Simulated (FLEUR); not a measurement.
## Magnetic state of VClO from several starts

Wanted: the moments of VClO and the energy of each order that was tried.

Calculated with FLEUR MaX-R8.1; PBEsol; all-electron FLAPW, Dirac cores, scalar-relativistic bands.

## 1. Starting point

Symmetry: Pmmn, No. 59, orthorhombic system. The conventional cell has a = 3.300 Å, b = 3.780 Å, c = 7.910 Å, α = 90.00°, β = 90.00°, γ = 90.00°. Nearest to V lie 4 O at 1.97 to 2.08 Å and 2 Cl at 2.36 Å. Nearest to Cl lie 2 V at 2.36 Å. O has 4 V at 1.97 to 2.08 Å nearest. Farther neighbours and most contacts between anions are not listed.

Structure file:

```cif
data_structure
_symmetry_space_group_name_H-M 'P 1'
_symmetry_Int_Tables_number 1
_cell_length_a 3.3000
_cell_length_b 3.7800
_cell_length_c 7.9100
_cell_angle_alpha 90.000
_cell_angle_beta 90.000
_cell_angle_gamma 90.000
_cell_volume 98.67
loop_
_atom_site_label
_atom_site_type_symbol
_atom_site_fract_x
_atom_site_fract_y
_atom_site_fract_z
_atom_site_occupancy
V1 V 0.00000 0.50000 0.11480 1
V2 V 0.50000 0.00000 0.88520 1
Cl3 Cl 0.50000 0.50000 0.32790 1
Cl4 Cl 0.00000 0.00000 0.67210 1
O5 O 0.50000 0.50000 0.95420 1
O6 O 0.00000 0.00000 0.04580 1
```

## 2. Order 1, typed as ferro ++

The parallel start is the test of whether parallel moments hold.

inpgen writes inp.xml from crystal.txt; cutoffs, mixing, functional, smearing and local orbitals are then set in the file. The k list default-1 (kpts.xml, not shown) is a Γ-centred 6×6×6 mesh; where the ranks do not divide the number of points, some are split in two of half the weight.

inp.xml

```
<?xml version="1.0" encoding="UTF-8" standalone="no"?>
<fleurInput fleurInputVersion="0.39">
   <comment>
      VClO
   </comment>
   <calculationSetup>
      <cutoffs Kmax="4.4" Gmax="13.2" GmaxXC="13.2" numbands="0"/>
      <scfLoop itmax="130" minDistance="0.00002" maxIterBroyd="15" imix="Anderson" alpha="0.05" precondParam="0.0" spinf="2.0" sdNocoIR="T"/>
      <coreElectrons ctail="T" frcor="F" kcrel="0" coretail_lmax="0"/>
      <xcFunctional name="PBEs" relativisticCorrections="F"/>
      <magnetism jspins="2"/>
      <soc l_soc="F" theta="0.0" phi="0.0" spav="F"/>
      <expertModes spex="0" secvar="F"/>
      <geometryOptimization l_f="F" forcealpha="1.0" forcemix="BFGS" epsdisp="0.00001" epsforce="0.00001"/>
      <ldaU l_linMix="F" mixParam="0.05" spinf="1.0"/>
   </calculationSetup>
   <cell>
      <bzIntegration valenceElectrons="52.0" mode="hist" fermiSmearingEnergy="0.00183747">
         <kPointListSelection listName="default-1"/>
         <xi:include xmlns:xi="http://www.w3.org/2001/XInclude" href="kpts.xml"> </xi:include>
      </bzIntegration>
      <xi:include xmlns:xi="http://www.w3.org/2001/XInclude" href="sym.xml"> </xi:include>
      <bulkLattice scale="1.0">
         <bravaisMatrix>
            <row-1>    6.2360962111799996     0.0000000000000000     0.0000000000000000</row-1>
            <row-2>    0.0000000000000000     7.1431647509879994     0.0000000000000000</row-2>
            <row-3>    0.0000000000000000     0.0000000000000000    14.9477336455860002</row-3>
         </bravaisMatrix>
      </bulkLattice>
   </cell>
   <atomSpecies>
      <species name="Vanadium (2.002" element="V" atomicNumber="23">
         <mtSphere radius="2.32" gridPoints="767" logIncrement="0.016"/>
         <atomicCutoffs lmax="8" lnonsphr="6"/>
         <electronConfig flipSpins="F">
            <coreConfig>(1s1/2) (2s1/2) (2p1/2) (2p3/2)</coreConfig>
            <valenceConfig>(3s1/2) (3p1/2) (3p3/2) (4s1/2) (3d3/2) (3d5/2)</valenceConfig>
            <stateOccupation state="(3d3/2)" spinUp="0.701" spinDown="0.499"/>
            <stateOccupation state="(3d5/2)" spinUp="1.8" spinDown="0.0"/>
         </electronConfig>
         <energyParameters s="4" p="4" d="3" f="4"/>
         <lo type="SCLO" l="0" n="3" eDeriv="0"/>
         <lo type="SCLO" l="1" n="3" eDeriv="0"/>
      </species>
      <species name="Chlorine (Cl)" element="Cl" atomicNumber="17">
         <mtSphere radius="2.03" gridPoints="671" logIncrement="0.017"/>
         <atomicCutoffs lmax="8" lnonsphr="6"/>
         <electronConfig flipSpins="F">
            <coreConfig>(1s1/2) (2s1/2) (2p1/2) (2p3/2)</coreConfig>
            <valenceConfig>(3s1/2) (3p1/2) (3p3/2)</valenceConfig>
            <stateOccupation state="(3p1/2)" spinUp="0.833333" spinDown="0.833333"/>
            <stateOccupation state="(3p3/2)" spinUp="1.666667" spinDown="1.666667"/>
         </electronConfig>
         <energyParameters s="3" p="3" d="3" f="4"/>
      </species>
      <species name="Oxygen (O)" element="O" atomicNumber="8">
         <mtSphere radius="1.31" gridPoints="433" logIncrement="0.024"/>
         <atomicCutoffs lmax="6" lnonsphr="4"/>
         <electronConfig flipSpins="F">
            <coreConfig>(1s1/2)</coreConfig>
            <valenceConfig>(2s1/2) (2p1/2) (2p3/2)</valenceConfig>
            <stateOccupation state="(2p1/2)" spinUp="0.666667" spinDown="0.666667"/>
            <stateOccupation state="(2p3/2)" spinUp="1.333333" spinDown="1.333333"/>
         </electronConfig>
         <energyParameters s="2" p="2" d="3" f="4"/>
      </species>
   </atomSpecies>
   <atomGroups>
      <atomGroup species="Vanadium (2.002">
         <relPos label="                   1">-1.000/4.000 1.000/4.000 .1148000000</relPos>
         <relPos label="                   2">1.000/4.000 -1.000/4.000 -.1148000000</relPos>
         <force calculate="T" relaxXYZ="TTT"/>
      </atomGroup>
      <atomGroup species="Chlorine (Cl)">
         <relPos label="                   3">1.000/4.000 1.000/4.000 .3279000000</relPos>
         <relPos label="                   4">-1.000/4.000 -1.000/4.000 -.3279000000</relPos>
         <force calculate="T" relaxXYZ="TTT"/>
      </atomGroup>
      <atomGroup species="Oxygen (O)">
         <relPos label="                   5">1.000/4.000 1.000/4.000 -.0458000000</relPos>
         <relPos label="                   6">-1.000/4.000 -1.000/4.000 .0458000000</relPos>
         <force calculate="T" relaxXYZ="TTT"/>
      </atomGroup>
   </atomGroups>
   <output dos="F" band="F" slice="F">
      <bandDOS minEnergy="-.5*Htr" maxEnergy="0.5*Htr" sigma="0.015" storeEVData="T"/>
      <plotting iplot="0" polar="F">
         <plot TwoD="T" vec1="  1.0  0.0  0.0" vec2="  0.0  1.0  0.0" vec3="  0.0  0.0  1.0" zero="  0.0  0.0  0.0" file="plot"/>
      </plotting>
      <moessbauerParams electricFieldGradient="F" isomerShift="F" coreHyperfine="F" valenceHyperfine="F"/>
   </output>
</fleurInput>
```

crystal.txt

```
VClO
&input film=F cartesian=F /
3.30000000000  0.00000000000  0.00000000000
0.00000000000  3.78000000000  0.00000000000
0.00000000000  0.00000000000  7.91000000000
1.8897261246
1.0 1.0 1.0

6
23 0.00000000000  0.50000000000  0.11480000000 : 2.002
23 0.50000000000  0.00000000000  0.88520000000 : 2.002
17 0.50000000000  0.50000000000  0.32790000000
17 0.00000000000  0.00000000000  0.67210000000
8 0.50000000000  0.50000000000  0.95420000000
8 0.00000000000  0.00000000000  0.04580000000

&kpt div1=6 div2=6 div3=6 gamma=T /
```

On the command line:

```sh
OMP_NUM_THREADS=1 inpgen -f crystal.txt > inpgen.log  # inp.xml is then edited as shown
OMP_NUM_THREADS=1 mpirun -n 4 fleur_MPI > fleur.log
```

What it wrote:

```text
Welcome to FLEUR        (www.flapw.de)
      MaX-Release 8.1          (www.max-centre.eu)

 ========== k-point set info ==========
 Selected k-point list: default-1
 k-point list type: mesh
 6 x 6 x 6
 Number of k points: 64

 ------------Calculation Setup---------------------------
 Number of MPI-tasks      :            4
 Number of PE/node        :            4
 Number of OMP-threads    :            1
 k-points in parallel     :            4
 pe's per k-point         :            1
 No of k-point loops      :           16
 Eigenvalue solver        :       lapack
 Number of basis functions:         1016
 Approximate size of matrices (H+S) per k-point:         0.015 GB
 --------------------------------------------------------
 Iteration:     1   Distance:      18.23702385 me/bohr^3
 Iteration:     2   Distance:      15.55530036 me/bohr^3
 Iteration:     3   Distance:       8.13360471 me/bohr^3
 Iteration:     4   Distance:       8.12081800 me/bohr^3
 Iteration:     5   Distance:       5.11126924 me/bohr^3
 Iteration:     6   Distance:       2.09470050 me/bohr^3
 Iteration:     7   Distance:       1.47994710 me/bohr^3
 Iteration:     8   Distance:       1.20823741 me/bohr^3
 Iteration:     9   Distance:       0.44026919 me/bohr^3
 Iteration:    10   Distance:       0.14678796 me/bohr^3
 Iteration:    11   Distance:       0.17148193 me/bohr^3
 Iteration:    12   Distance:       0.08868820 me/bohr^3
 Iteration:    13   Distance:       0.08878996 me/bohr^3
 Iteration:    14   Distance:       0.01085054 me/bohr^3
 Iteration:    15   Distance:       0.00821888 me/bohr^3
 Iteration:    16   Distance:       0.00773805 me/bohr^3
 Iteration:    17   Distance:       0.00556953 me/bohr^3
 Iteration:    18   Distance:       0.00267438 me/bohr^3
 Iteration:    19   Distance:       0.00124479 me/bohr^3
 Iteration:    20   Distance:       0.00063655 me/bohr^3
 Iteration:    21   Distance:       0.00036959 me/bohr^3
 Iteration:    22   Distance:       0.00019156 me/bohr^3
 Iteration:    23   Distance:       0.00004378 me/bohr^3
 Iteration:    24   Distance:       0.00001612 me/bohr^3

 ********************************************************************
 Run finished successfully
 Stop message:
   all done
 ********************************************************************

--- out.xml (last complete iteration) ---
<iteration numberForCurrentRun="   24" overallNumber="   24">
         [... left out ...]
         <bandgap value="0.0025904768" units="eV"/>
         <sumValenceSingleParticleEnergies value="-25.5293872766" units="Htr"/>
         <FermiEnergy value="0.2020340211" units="Htr"/>
         <valenceDensity>
            <mtCharges spin="1">
               <mtCharge atomType="1" total="6.6564132" s="1.1125106" p="3.1318700" d="2.3543218" f="0.0428403"/>
               <mtCharge atomType="2" total="2.5797008" s="0.8011648" p="1.7575448" d="0.0181718" f="0.0021890"/>
               <mtCharge atomType="3" total="2.0597437" s="0.6438913" p="1.4115551" d="0.0038719" f="0.0003674"/>
            </mtCharges>
            <mtCharges spin="2">
               <mtCharge atomType="1" total="4.8119811" s="1.0975214" p="3.1187217" d="0.5395947" f="0.0408390"/>
               <mtCharge atomType="2" total="2.5886226" s="0.8012994" p="1.7779709" d="0.0083330" f="0.0007833"/>
               <mtCharge atomType="3" total="2.0839391" s="0.6456135" p="1.4369217" d="0.0012157" f="0.0001647"/>
            </mtCharges>
            <spinDependentCharge spin="1" total="28.0000000" interstitial="5.4082846" mtSpheres="22.5917154"/>
            <spinDependentCharge spin="2" total="24.0000000" interstitial="5.0309146" mtSpheres="18.9690854"/>
            <totalCharge value="52.0000000000"/>
         </valenceDensity>
         [... left out ...]
         <allElectronCharges>
            <spinDependentCharge spin="1" total="50.0000000" interstitial="5.4083425" mtSpheres="44.5916575"/>
            <spinDependentCharge spin="2" total="46.0000000" interstitial="5.0309726" mtSpheres="40.9690274"/>
            <totalCharge value="95.9999999860"/>
         </allElectronCharges>
         <magneticMomentsInMTSpheres units="muBohr">
            <globalMagMoment atomType="1" vec="0.00000   0.00000   1.84443"/>
            <localMagMoment atomType="1" vec="0.00000   0.00000   1.84443"/>
            <globalMagMoment atomType="2" vec="0.00000   0.00000  -0.00892"/>
            <localMagMoment atomType="2" vec="0.00000   0.00000  -0.00892"/>
            <globalMagMoment atomType="3" vec="0.00000   0.00000  -0.02420"/>
            <localMagMoment atomType="3" vec="0.00000   0.00000  -0.02420"/>
         </magneticMomentsInMTSpheres>
         <moessbauerParams unitsHFF="kG" unitsIS="e/bohr^3" unitsEFG="Htr/bohr^2">
         </moessbauerParams>
         <totalEnergy value="    -2968.5166136415" units="Htr">
            <sumOfEigenvalues value="    -1705.7303527948">
               <coreElectrons value="-1680.2009655182"/>
               <valenceElectrons value="-25.5293872766"/>
            </sumOfEigenvalues>
            <densityCoulombPotentialIntegral value="-4488.1936382455"/>
            <densityEffectivePotentialIntegral value="-4697.7821580729"/>
            <chargeDenXCDenIntegral value="-160.3788316681"/>
            <FockExchangeEnergyValence value="0.0000000000"/>
            <FockExchangeEnergyCore value="0.0000000000"/>
            <atomTypeDependentContributions atomType="1">
               <electronNucleiInteractionDifferentMTs value="2250.4260391617"/>
               <MadelungTerm value="-17.6939304745"/>
            </atomTypeDependentContributions>
            <atomTypeDependentContributions atomType="2">
               <electronNucleiInteractionDifferentMTs value="1088.8971234115"/>
               <MadelungTerm value="-17.9813275008"/>
            </atomTypeDependentContributions>
            <atomTypeDependentContributions atomType="3">
               <electronNucleiInteractionDifferentMTs value="170.2072435889"/>
               <MadelungTerm value="-10.8871039913"/>
            </atomTypeDependentContributions>
            <tkbTimesEntropy value="0.0017145697"/>
            <freeEnergy value="-2968.5183282112"/>
            <extrapolationTo0K value="-2968.5174709263"/>
         </totalEnergy>
         <densityConvergence units="me/bohr^3">
            <chargeDensity spin="1" distance="0.0000107707"/>
            <chargeDensity spin="2" distance="0.0000065185"/>
            <overallChargeDensity distance="0.0000161172"/>
            <spinDensity distance="0.0000075654"/>
         </densityConvergence>
      </iteration>
```

The job ended after 3.7 min (4 MPI ranks of AMD EPYC 7R32 (Zen 2), shared host; peak memory 0.49 GiB).

Spin moment in the muffin-tin sphere by atom:

```tsv
atom	spin moment in the muffin-tin sphere (μB)
V1	1.84
V2	1.84
Cl3	-0.01
Cl4	-0.01
O5	-0.02
O6	-0.02
```

Read from the output:

| Item | Value |
| --- | --- |
| free energy | -80777.4988 eV |
| program's band gap on this mesh (in a metal only a level spacing) | 0.002590 eV |
| magnetization | 4 μB |
| final state | ferromagnetic |

After 24 cycles the largest moment stands at 1.84 μB.

(Continued in part 2 of 2.)

[Logs and program files are shortened in this print: banners, set-up blocks, solver, clock and traceback lines can be left out without a mark of their own.]

[Logs are printed without paths, hosts, clocks, repeated set-up lines and the standing remarks that a program may print on its own settings, such as how far it seeks lower states.]

[Hosts, paths, dates, database ids (printed as entryN), source tags and the programs' standing remarks are cut or masked in the printed files.]

[Where a cell is said to come from a database of computed structures, the database is the Materials Project.]
